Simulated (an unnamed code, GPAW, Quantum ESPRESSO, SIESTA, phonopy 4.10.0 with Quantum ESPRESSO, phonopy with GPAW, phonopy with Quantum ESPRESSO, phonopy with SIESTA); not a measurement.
## KGe3 (Pm-3m): zone-centre modes from displaced atoms: force constants by phonopy, Quantum ESPRESSO LDA (own cell)

phonopy 4.10.0 with Quantum ESPRESSO 7.5; DFT LDA, scalar-relativistic, plane waves, JTH PAW pseudopotentials.

The structure was built from a prototype and need not be the compound's stable phase.

It takes space group Pm-3m (No. 221, cubic). Conventional cell: a = 4.354 Å, b = 4.354 Å, c = 4.354 Å, α = 90.00°, β = 90.00°, γ = 90.00°. Nearest to K lie 12 Ge at 3.08 Å. Nearest to Ge lie 4 K at 3.08 Å and 8 Ge at 3.08 Å. Farther neighbours are not listed.

Worked out from the results:

```
highest optical zone-centre mode (no LO-TO term) : 228.4 cm⁻¹
lowest optical zone-centre mode                  : -114.4 cm⁻¹
```

No LO-TO term; unit eigenvectors of the mass-weighted matrix. Modes at Γ, with each element's share of the kinetic energy (negative means imaginary):

```csv
mode,frequency (cm⁻¹),symmetry,K %,Ge %
1,-114.4,T1u,5,95
2,-114.4,T1u,5,95
3,-114.4,T1u,5,95
4,0.0,T1u,15,85
5,0.0,T1u,15,85
6,0.0,T1u,15,85
7,81.1,T2u,0,100
8,81.1,T2u,0,100
9,81.1,T2u,0,100
10,228.4,T1u,79,21
11,228.4,T1u,79,21
12,228.4,T1u,79,21
```

Displacements in mode 1 (-114.4 cm⁻¹), the largest set to 1:
```
K1   0.01  0.07 -0.38
Ge2 -0.01  0.08 -0.40
Ge3  0.01 -0.20 -0.40
Ge4  0.01  0.08  1.00
```

Displacements in mode 8 (81.1 cm⁻¹), the largest set to 1:
```
K1   0.00  0.00  0.00
Ge2  0.00  1.00  0.81
Ge3  0.31  0.00 -0.81
Ge4 -0.31 -1.00  0.00
```

The lowest optical mode at Γ is imaginary, 114i cm⁻¹.

**Question.** Which input gives these results?

The system, level and task follow from the heading and the kind of results. Meshes, cutoffs and thresholds can't be read from the results; these are the ones that the run used.

The input, phonons.py:

```python
import numpy as np
import phonopy

ph = phonopy.load('phonopy_disp.yaml', produce_fc=False, is_nac=False)
f = np.load('forces.npy')
ph.forces = f - f.mean(axis=1, keepdims=True)
ph.produce_force_constants()
ph.symmetrize_force_constants()
ph.run_qpoints([[0, 0, 0]])
print('THz', np.round(ph.qpoints.frequencies[0], 3))
ph.set_irreps([0, 0, 0], degeneracy_tolerance=0.05)
ph.show_irreps()
```

Started as:

```console
$ python phonons.py
```

Measured cost: 2.4 min on 4 threads of Arm Neoverse V2, shared host (Quantum ESPRESSO, forces on displaced supercells, LDA, KGe3, 4 atoms, k-mesh 8×8×8, supercell 1×1×1).

[Host names and launcher messages were left out of these logs when they were recorded.]

[Logs are printed without paths, hosts, clocks, repeated set-up lines and the standing remarks that a program may print on its own settings, such as how far it seeks lower states.]

[Hosts, paths, dates, database ids (printed as entryN), source tags and the programs' standing remarks are cut or masked in the printed files.]
